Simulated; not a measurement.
# Simulated STM of CO on honeycomb SiC, hollow site

What would an STM show on CO on honeycomb SiC, hollow site at several biases?

Calculated with an electronic-structure code; plane-wave DFT, PBE-D3(BJ), built-in PAW, in the first sound run; inputs show where later runs differ.

### 1. The starting structure

The cell holds 20 atoms: 9 Si, 10 C and 1 O. Cell: a = 9.300 Å, b = 9.300 Å, c = 21.250 Å, α = 90.0°, β = 90.0°, γ = 120.0°. Vacuum lies along c.

### 2. Relaxation

The structure is relaxed first, because levels and dipoles at a surface follow the positions of the outer atoms.

input.yaml

```yaml
crystal:
  lattice:
    - [9.3, 0.0, 0.0]
    - [-4.65, 8.0540362552, 0.0]
    - [0.0, 0.0, 21.25034]
  atoms:
    - { symbol: Si, position: [0.11111111, 0.22222222, 0.3999936001] }
    - { symbol: Si, position: [0.11111111, 0.55555556, 0.3999936001] }
    - { symbol: Si, position: [0.11111111, 0.88888889, 0.3999936001] }
    - { symbol: C, position: [0.22222222, 0.11111111, 0.3999936001] }
    - { symbol: C, position: [0.22222222, 0.44444444, 0.3999936001] }
    - { symbol: C, position: [0.22222222, 0.77777778, 0.3999936001] }
    - { symbol: Si, position: [0.44444444, 0.22222222, 0.3999936001] }
    - { symbol: Si, position: [0.44444444, 0.55555556, 0.3999936001] }
    - { symbol: Si, position: [0.44444444, 0.88888889, 0.3999936001] }
    - { symbol: C, position: [0.55555556, 0.11111111, 0.3999936001] }
    - { symbol: C, position: [0.55555556, 0.44444444, 0.3999936001] }
    - { symbol: C, position: [0.55555556, 0.77777778, 0.3999936001] }
    - { symbol: Si, position: [0.77777778, 0.22222222, 0.3999936001] }
    - { symbol: Si, position: [0.77777778, 0.55555556, 0.3999936001] }
    - { symbol: Si, position: [0.77777778, 0.88888889, 0.3999936001] }
    - { symbol: C, position: [0.88888889, 0.11111111, 0.3999936001] }
    - { symbol: C, position: [0.88888889, 0.44444444, 0.3999936001] }
    - { symbol: C, position: [0.88888889, 0.77777778, 0.3999936001] }
    - { symbol: O, position: [0.0, 0.0, 0.6000063999] }
    - { symbol: C, position: [0.0, 0.0, 0.545873619] }
kpoints:
  mp_grid: { grid: [4, 4, 1] }
hamiltonian:
  xc: pbe
  dispersion: d3bj
scf:
  occupations: { method: fermi_dirac, width: 0.05 }
  convergence: { dr2_threshold: 1.0e-08 }
efield:
  axis: 3
  dipole_correction: true
  ramp_position: 0.97
  ramp_width: 0.06
relax:
  f_tol: 0.015
  max_steps: 90
  constraints: [{ sites: [0] }]
output:
  write_potential: true
  write_density: true
  volumetric_format: npy
```

Run with:

```
$ dft run input.yaml --threads 4 --pin off --max-ram 6144MiB --backend cpu --events-out ev --progress --plain --runs-dir out
```

Numbers of over 12 decimals in the logs are rounded to 6 here.

What it wrote:

```text
Warning: crystal.symmetry: narrowed to the stabiliser of the relax constraints — unitary ops 6 → 2; lowered at sites 0, 2, 14 (the operations that carried what is held of a site onto what its image site leaves free; the constrained walk keeps no symmetry that its constraints do not admit)
Engine: dft, x86_64-unknown-linux-gnu
Pseudopotentials: kind: paw
Pseudopotential: Si, paw, valence charge 4, recommended cutoff 420 eV (normal), Si.paw
Pseudopotential: C, paw, valence charge 4, recommended cutoff 420 eV (normal), C.paw
Pseudopotential: O, paw, valence charge 6, recommended cutoff 420 eV (normal), O.paw
Functional definition: PBE
  parameter kappa = 0.804
  parameter beta = 0.066725
  exchange = pbe_x(kappa = kappa, mu = beta*pi^2/3)
  correlation = pbe_c(beta = beta)
Crystal: 20 atoms, lattice volume = 1591.704 Å³
Basis set: ecut = 420 eV, 31199 PW (Γ), exchange–correlation on 128×128×288 points (8 copies of the dense FFT grid, shifted against one another)
Bands: 61, of which v1, the nominal top of the filled ones, is band 41 counted from 1 (40 counted from 0)
Symmetry: 2 space group operations
k-points: 7 of 16 (time reversal used)
Non-local potential: Si, projectors of the file, l = 0: 2, l = 1: 2, l = 2: 2
Non-local potential: C, projectors of the file, l = 0: 2, l = 1: 2, l = 2: 1
Non-local potential: O, projectors of the file, l = 0: 2, l = 1: 2, l = 2: 1
PAW form: soft (Blöchl's): semilocal exchange-correlation on the pseudo side does not see the compensation charge
PAW one-centre angular grid: Si, 110 points (default); XC on 64 Gauss nodes
PAW one-centre angular grid: C, 110 points (default); XC on 64 Gauss nodes
PAW one-centre angular grid: O, 110 points (default); XC on 64 Gauss nodes
Initial density: superposition of atomic densities (neutral atoms: chi_scale 0, normalization atom), corrected by the library's trained network
Initial wavefunctions: pseudopotential atomic-orbital guess
Functional: x = pbe(κ = 0.804, μ = 0.219515), c = pbe(β = 0.066725)
SCF iter   1: F=—  HF=-8794.309752 eV  |F-HF|=—  |Δ(HF+E_count)|=         —  Δρ=1.50e-3  dr2=8.90e-2  ethr=1.77e-3  p=-0.229 e·Å  D=-2.61e-2 V/Å  ΔV_dip=0.55 eV  dr2_dipole=9.74e-3  V_vac-E_F(+/−)=4.45/3.90 eV  ⟨swp⟩=11.4  Hψ=2890  notcnv=0  defer=14
efield: sawtooth ramp at fractional position 0.9700 (set: `efield.ramp_position`, or a place that a band, a saddle search or an elastic batch's reference lends), width 0.0600; the density the first Hamiltonian is built on has a dipole p = -0.229 e·Å; the dipole correction subtracts the counter field D = -2.61e-2 V/Å, which shifts the + side's vacuum level by +0.55 eV against the − side's; the planar-averaged density in the ramp window peaks in size at 2.3e-5 e/Å³
preconditioner: auto → Resta (q_TF=auto, 1.664 Å⁻¹)  ε∞=1.7  [insulator: Δε(μ)=2.500 eV  Ē_g=9.921 eV  σ=0.050 eV  W_gap=1.00  n_scr=124 (ndim 8)  ℏωp=8.3 eV  f_vac=0.745  D(μ)=0.00/eV (n_scr^D=0)  ε∞_Penn≈1.7  vacuum switching on, ρ_ref=7.1e-3 e/Å³]
SCF iter   2: F=—  HF=-8794.290818 eV  |F-HF|=—  |Δ(HF+E_count)|=   1.89e-2  Δρ=7.70e-4  dr2=1.82e-2  ethr=1.08e-4  p=-0.072 e·Å  D=-8.20e-3 V/Å  ΔV_dip=0.17 eV  dr2_dipole=1.11e-4  V_vac-E_F(+/−)=4.10/3.92 eV  ⟨swp⟩=3.0  Hψ=798  notcnv=0  defer=83
SCF iter   3: F=—  HF=-8794.292122 eV  |F-HF|=—  |Δ(HF+E_count)|=   1.30e-3  Δρ=3.91e-4  dr2=4.39e-3  ethr=2.22e-5  p=-0.037 e·Å  D=-4.21e-3 V/Å  ΔV_dip=0.09 eV  dr2_dipole=3.69e-4  V_vac-E_F(+/−)=3.95/3.86 eV  ⟨swp⟩=2.0  Hψ=618  notcnv=0  defer=83
SCF iter   4: F=—  HF=-8794.292569 eV  |F-HF|=—  |Δ(HF+E_count)|=   4.47e-4  Δρ=2.31e-4  dr2=8.49e-4  ethr=5.35e-6  p=-0.004 e·Å  D=-4.78e-4 V/Å  ΔV_dip=0.01 eV  dr2_dipole=4.88e-6  V_vac-E_F(+/−)=3.88/3.87 eV  ⟨swp⟩=2.0  Hψ=784  notcnv=0  defer=83
SCF iter   5: F=—  HF=-8794.292598 eV  |F-HF|=—  |Δ(HF+E_count)|=   2.92e-5  Δρ=1.02e-4  dr2=1.88e-4  ethr=1.04e-6  p=0.002 e·Å  D=2.32e-4 V/Å  ΔV_dip=-0.00 eV  dr2_dipole=7.50e-6  V_vac-E_F(+/−)=3.86/3.86 eV  ⟨swp⟩=2.0  Hψ=617  notcnv=0  defer=83
SCF iter   6: F=—  HF=-8794.292604 eV  |F-HF|=—  |Δ(HF+E_count)|=   5.90e-6  Δρ=2.65e-5  dr2=1.40e-5  ethr=2.29e-7  p=0.000 e·Å  D=2.67e-5 V/Å  ΔV_dip=-0.00 eV  dr2_dipole=5.88e-7  V_vac-E_F(+/−)=3.86/3.86 eV  ⟨swp⟩=2.0  Hψ=496  notcnv=0  defer=83
SCF iter   7: F=—  HF=-8794.292300 eV  |F-HF|=—  |Δ(HF+E_count)|=   3.05e-4  Δρ=1.19e-5  dr2=2.97e-6  ethr=1.71e-8  p=-0.001 e·Å  D=-7.15e-5 V/Å  ΔV_dip=0.00 eV  dr2_dipole=5.20e-10  V_vac-E_F(+/−)=3.86/3.86 eV  ⟨swp⟩=2.0  Hψ=540  notcnv=0  defer=83
SCF iter   8: F=—  HF=-8794.292545 eV  |F-HF|=—  |Δ(HF+E_count)|=   2.46e-4  Δρ=2.44e-6  dr2=6.22e-8  ethr=3.63e-9  p=-0.001 e·Å  D=-9.50e-5 V/Å  ΔV_dip=0.00 eV  dr2_dipole=1.67e-11  V_vac-E_F(+/−)=3.86/3.86 eV  ⟨swp⟩=2.0  Hψ=569  notcnv=0  defer=83
SCF iter   9: F=-8794.292546 eV  HF=-8794.292546 eV  |F-HF|=2.00e-9  |Δ(HF+E_count)|=   3.38e-7  Δρ=6.04e-7  dr2=7.85e-9  ethr=1.22e-11  p=-0.001 e·Å  D=-1.02e-4 V/Å  ΔV_dip=0.00 eV  dr2_dipole=1.34e-10  V_vac-E_F(+/−)=3.86/3.86 eV  ⟨swp⟩=9.1  Hψ=2685  notcnv=0
SCF 1 converged in 9 iterations: F = -8794.292546 eV  dr2 = 7.85e-9
  greatest PAW one-centre occupation: 0.894 electrons in one spin orbital (limit 2), on the O atom at site 18 (counted from 0), in its partial waves of l = 0
relax step   1: F+E_penalty+E_count = -8794.29254579 eV  Δ(F+E_penalty+E_count) = +0.000e0 eV  max|allowed force component| = 1.526e0 eV/Å  Δτ_max = 0.0000 Å  (9 SCF iters, accepted)
Initial density: handed on by an earlier stage of this run
Initial wavefunctions: those handed on with the density
iter 1 solved again at ethr=1.37e-4 eV; its pass at ethr=3.10e-3 eV (dr2=1.12e-1 eV) is discarded
SCF iter   1: F=—  HF=-8794.322378 eV  |F-HF|=—  |Δ(HF+E_count)|=         —  Δρ=5.08e-3  dr2=1.17e-1  ethr=1.37e-4  p=-0.001 e·Å  D=-1.02e-4 V/Å  ΔV_dip=0.00 eV  dr2_dipole=2.98e-4  V_vac-E_F(+/−)=3.84/3.84 eV  ⟨swp⟩=2.0  Hψ=1560  notcnv=0  defer=83
efield: sawtooth ramp at fractional position 0.9700 (set: `efield.ramp_position`, or a place that a band, a saddle search or an elastic batch's reference lends), width 0.0600; the density the first Hamiltonian is built on has a dipole p = -0.001 e·Å; the dipole correction subtracts the counter field D = -1.02e-4 V/Å, which shifts the + side's vacuum level by +0.00 eV against the − side's; the planar-averaged density in the ramp window peaks in size at 1.6e-7 e/Å³
[...]
efield: sawtooth ramp at fractional position 0.9700 (set: `efield.ramp_position`, or a place that a band, a saddle search or an elastic batch's reference lends), width 0.0600; the density the first Hamiltonian is built on has a dipole p = 0.018 e·Å; the dipole correction subtracts the counter field D = 2.09e-3 V/Å, which shifts the + side's vacuum level by -0.04 eV against the − side's; the planar-averaged density in the ramp window peaks in size at 1.9e-7 e/Å³
preconditioner: auto → Resta (q_TF=auto, 1.664 Å⁻¹)  ε∞=1.7  [insulator: Δε(μ)=2.456 eV  Ē_g=9.890 eV  σ=0.050 eV  W_gap=1.00  n_scr=124 (ndim 8)  ℏωp=8.3 eV  f_vac=0.745  D(μ)=0.00/eV (n_scr^D=0)  ε∞_Penn≈1.7  vacuum switching on, ρ_ref=7.1e-3 e/Å³]
SCF iter   2: F=—  HF=-8794.305614 eV  |F-HF|=—  |Δ(HF+E_count)|=   1.05e-4  Δρ=9.39e-5  dr2=8.89e-5  ethr=5.86e-7  p=0.022 e·Å  D=2.52e-3 V/Å  ΔV_dip=-0.05 eV  dr2_dipole=5.06e-6  V_vac-E_F(+/−)=3.80/3.85 eV  ⟨swp⟩=2.0  Hψ=784  notcnv=0  defer=83
SCF iter   3: F=—  HF=-8794.305391 eV  |F-HF|=—  |Δ(HF+E_count)|=   2.23e-4  Δρ=5.25e-5  dr2=2.62e-5  ethr=1.08e-7  p=0.019 e·Å  D=2.20e-3 V/Å  ΔV_dip=-0.05 eV  dr2_dipole=5.25e-8  V_vac-E_F(+/−)=3.80/3.85 eV  ⟨swp⟩=2.0  Hψ=631  notcnv=0  defer=83
SCF iter   4: F=—  HF=-8794.305394 eV  |F-HF|=—  |Δ(HF+E_count)|=   3.07e-6  Δρ=2.66e-5  dr2=1.04e-5  ethr=3.19e-8  p=0.018 e·Å  D=2.06e-3 V/Å  ΔV_dip=-0.04 eV  dr2_dipole=2.14e-7  V_vac-E_F(+/−)=3.80/3.84 eV  ⟨swp⟩=2.0  Hψ=505  notcnv=0  defer=83
SCF iter   5: F=—  HF=-8794.305392 eV  |F-HF|=—  |Δ(HF+E_count)|=   1.66e-6  Δρ=5.14e-6  dr2=2.52e-7  ethr=1.27e-8  p=0.019 e·Å  D=2.11e-3 V/Å  ΔV_dip=-0.04 eV  dr2_dipole=5.55e-10  V_vac-E_F(+/−)=3.80/3.84 eV  ⟨swp⟩=2.0  Hψ=545  notcnv=0  defer=83
SCF iter   6: F=—  HF=-8794.305649 eV  |F-HF|=—  |Δ(HF+E_count)|=   2.56e-4  Δρ=9.52e-7  dr2=1.43e-8  ethr=3.07e-10  p=0.018 e·Å  D=2.10e-3 V/Å  ΔV_dip=-0.04 eV  dr2_dipole=3.94e-11  V_vac-E_F(+/−)=3.80/3.84 eV  ⟨swp⟩=2.0  Hψ=561  notcnv=0  defer=83
SCF iter   7: F=-8794.305649 eV  HF=-8794.305649 eV  |F-HF|=3.54e-9  |Δ(HF+E_count)|=   4.80e-9  Δρ=4.86e-7  dr2=5.81e-9  ethr=1.22e-11  p=0.018 e·Å  D=2.10e-3 V/Å  ΔV_dip=-0.04 eV  dr2_dipole=1.25e-12  V_vac-E_F(+/−)=3.80/3.84 eV  ⟨swp⟩=9.0  Hψ=2523  notcnv=0
SCF 4 converged in 7 iterations: F = -8794.305649 eV  dr2 = 5.81e-9
relax step   4: F+E_penalty+E_count = -8794.30564885 eV  Δ(F+E_penalty+E_count) = -1.714e-4 eV  max|allowed force component| = 8.038e-3 eV/Å  Δτ_max = 0.0051 Å  (7 SCF iters, accepted)
NSCF: frozen V_eff on 7 k-points
the band table was solved once a step of the walk had ended and its energy, with any forces and stress, was formed, with the checks that follow a solve (3332 applications of the Hamiltonian). They found nothing against the state; the energy, forces and stress were not computed again (output.eigenvalues in the input reference)
WARN: The output density's exchange-correlation potential varies sharply where the density is thin. Do not read a vacuum level from v_tot or v_xc, or from such a field of the output density. On a cell that repeats whose density bears no net charge and no dipole along the vacuum's axis use v_es (v_loc + v_h of the components); under efield.dipole_correction with no amplitude use v_es + v_field, which holds any externa [...]
SCF converged after 7 iterations
Free energy (F): -8794.305649 eV
Harris-Foulkes:  -8794.305649 eV  (|F-HF|=3.54e-9)
Internal energy: -8794.305649 eV  (E = F + TS)
E sigma→0 (E₀):  -8794.305649 eV
Fermi energy:    -1.973168 eV
Dipole field:    D = 0.002101 V/Å  (p = 0.018484 e·Å, saw-weighted, corrected)
Work function:   Φ+ = 3.7996 eV   Φ− = 3.8443 eV
Levels:          The Fermi level and band energies are counted from a zero that moves with the ramp; work functions are not
--- Per-component energies (eV) ---
  E_band       = -765.372252
  E_kinetic    = 1434.777476
  E_local      = -21968.968694  (includes V_loc(G=0)·N_el)
  E_nonlocal   = 551.585309
  E_hartree    = 10222.382667
  E_xc         = -1047.504960
  E_vxc        = -1104.267462  (∫ρ·V_xc dr)
  E_paw        = -5764.810878  (= ΣΔE_a)
  E_vpaw       = -123.551809  (= ΣTr[D̂ρ^β])
  E_aug_tail   = 0.002574  (compensation charges beyond the density's cutoff)
  E_efield     = 0.000019  (sawtooth field / dipole correction)
  E_vefield    = 0.284995  (∫n·V_field dr)
  E_ewald      = 7780.554687
  E_disp       = -2.323849  (pairwise vdW)
  E_smearing   = -0.000000  (= −TS)
  E_closure    = 0.000000  (closes the sum)
  Σ components = -8794.305649   (vs F -8794.305649, Δ=0.00e0)
--- Forces (eV/Å), atoms counted from 1 ---
  atom   1  Si     0.00000000    -0.00998050     0.00199531
  atom   2  Si    -0.00003942    -0.00000899    -0.00090163
  atom   3  Si    -0.00803845     0.00399487    -0.00096700
  atom   4  C      0.00299612     0.00257745    -0.00159320
  atom   5  C      0.00000000     0.00222572    -0.00099283
  atom   6  C      0.00191485    -0.00095642     0.00167817
  atom   7  Si    -0.00364434    -0.00194492     0.00153368
  atom   8  Si     0.00003942    -0.00000899    -0.00090163
  atom   9  Si     0.00000000     0.00000510    -0.00127748
  atom  10  C      0.00000000     0.00067504     0.00003394
  atom  11  C      0.00053527    -0.00042908    -0.00009910
  atom  12  C     -0.00191485    -0.00095642     0.00167817
  atom  13  Si     0.00364434    -0.00194492     0.00153368
  atom  14  Si     0.00000000     0.00480466     0.00058478
  atom  15  Si     0.00803845     0.00399487    -0.00096700
  atom  16  C     -0.00299612     0.00257745    -0.00159320
  atom  17  C     -0.00053527    -0.00042908    -0.00009910
  atom  18  C      0.00000000    -0.00444525     0.00009512
  atom  19  O      0.00000000     0.00001991     0.00783838
  atom  20  C      0.00000000     0.00023443    -0.00754346
  max |Σ_I F_I| component: 3.56e-5 eV/Å
--- Band table (eV; the first three rows and the last of 7) ---
  k-point 0: bands = [... 37 lower, -4.5053, -4.5053, -3.1738, -3.1738, -0.7190, -0.7184, -0.2326, -0.2324, ... 16 higher]
  k-point 1: bands = [... 37 lower, -4.6024, -4.3028, -3.4410, -3.4388, -0.5802, -0.5754, -0.2550, -0.1969, ... 16 higher]
  k-point 2: bands = [... 37 lower, -4.0254, -4.0199, -3.9974, -3.8708, -0.6778, -0.4338, -0.3700, -0.0202, ... 16 higher]
  k-point 6: bands = [... 37 lower, -4.0607, -3.9250, -3.9199, -3.6014, -0.6593, -0.5158, -0.4559, -0.3261, ... 16 higher]
--- Relaxed structure (4 steps of the walk, 4 accepted, 0 SCFs on fresh bases) ---
  F+E_penalty+E_count = -8794.30564885 eV   max|allowed force component| = 8.038e-3 eV/Å
  atoms:
    - { symbol: Si, position: [0.11111111, 0.22222222, 0.3999936001] }
    - { symbol: Si, position: [0.111211, 0.555739, 0.400547] }
    - { symbol: Si, position: [0.111108, 0.889157, 0.399986] }
    - { symbol: C, position: [0.222404, 0.111334, 0.399370] }
    - { symbol: C, position: [0.222265, 0.444529, 0.400782] }
    - { symbol: C, position: [0.222262, 0.778001, 0.400735] }
    - { symbol: Si, position: [0.444528, 0.222395, 0.399820] }
    - { symbol: Si, position: [0.444528, 0.555739, 0.400547] }
    - { symbol: Si, position: [0.444526, 0.889051, 0.400536] }
    - { symbol: C, position: [0.555640, 0.111280, 0.400105] }
    - { symbol: C, position: [0.555640, 0.444623, 0.400110] }
    - { symbol: C, position: [0.555739, 0.778001, 0.400735] }
    - { symbol: Si, position: [0.777867, 0.222395, 0.399820] }
    - { symbol: Si, position: [0.777868, 0.555735, 0.399810] }
    - { symbol: Si, position: [0.778050, 0.889157, 0.399986] }
    - { symbol: C, position: [0.888930, 0.111334, 0.399370] }
    - { symbol: C, position: [0.888982, 0.444623, 0.400110] }
    - { symbol: C, position: [0.888930, 0.777860, 0.399329] }
    - { symbol: O, position: [1.0240736473760347e-5, 2.0481472947520695e-5, 0.602575] }
    - { symbol: C, position: [-7.373013169235358e-5, -0.00014746, 0.549121] }
```

It took 42 s on 4 threads of Intel Xeon Platinum 8488C (Sapphire Rapids), shared host; peak memory 2.4 GiB; 2.7 min of CPU time.

Relaxation path:

```
step  energy less that of the first step (eV)  largest force component (eV/Å)
   1                                   0.0000                          1.5263
   2                                  -0.0123                          0.1683
   3                                  -0.0129                          0.0907
   4                                  -0.0131                          0.0080
```

The atoms that moved most (Å):

```
atom      dx      dy      dz  length
 C20   0.000  -0.001   0.069   0.069
 O19   0.000   0.000   0.055   0.055
  C5   0.000   0.001   0.017   0.017
  C6  -0.001   0.002   0.016   0.016
 C12   0.001   0.002   0.016   0.016
 C18   0.000   0.001  -0.014   0.014
 C16  -0.001   0.002  -0.013   0.013
  C4   0.001   0.002  -0.013   0.013
```

This step gave:

| Item | Value |
| --- | --- |
| gap on the k-mesh | 2.455 eV |
| dipole along the normal | 0.01848 e·Å |
| step between the vacuum levels | -0.04465 eV |
| ionisation energy, upper face | 5.000 eV |
| electron affinity, upper face | 2.545 eV |
| ionisation energy, lower face | 5.045 eV |

The relaxation took 4 steps and lowered the energy by 0.013 eV; the largest force on the free atoms ends at 0.0080 eV/Å.

The gap is 2.45 eV, with the valence edge 5.00 eV and the conduction edge 2.55 eV under the upper vacuum level.

(Continued in part 2 of 3.)

[Logs are printed without paths, hosts, clocks, repeated set-up lines and the standing remarks that a program may print on its own settings, such as how far it seeks lower states.]

[Hosts, paths, dates, database ids (printed as entryN), source tags and the programs' standing remarks are cut or masked in the printed files.]
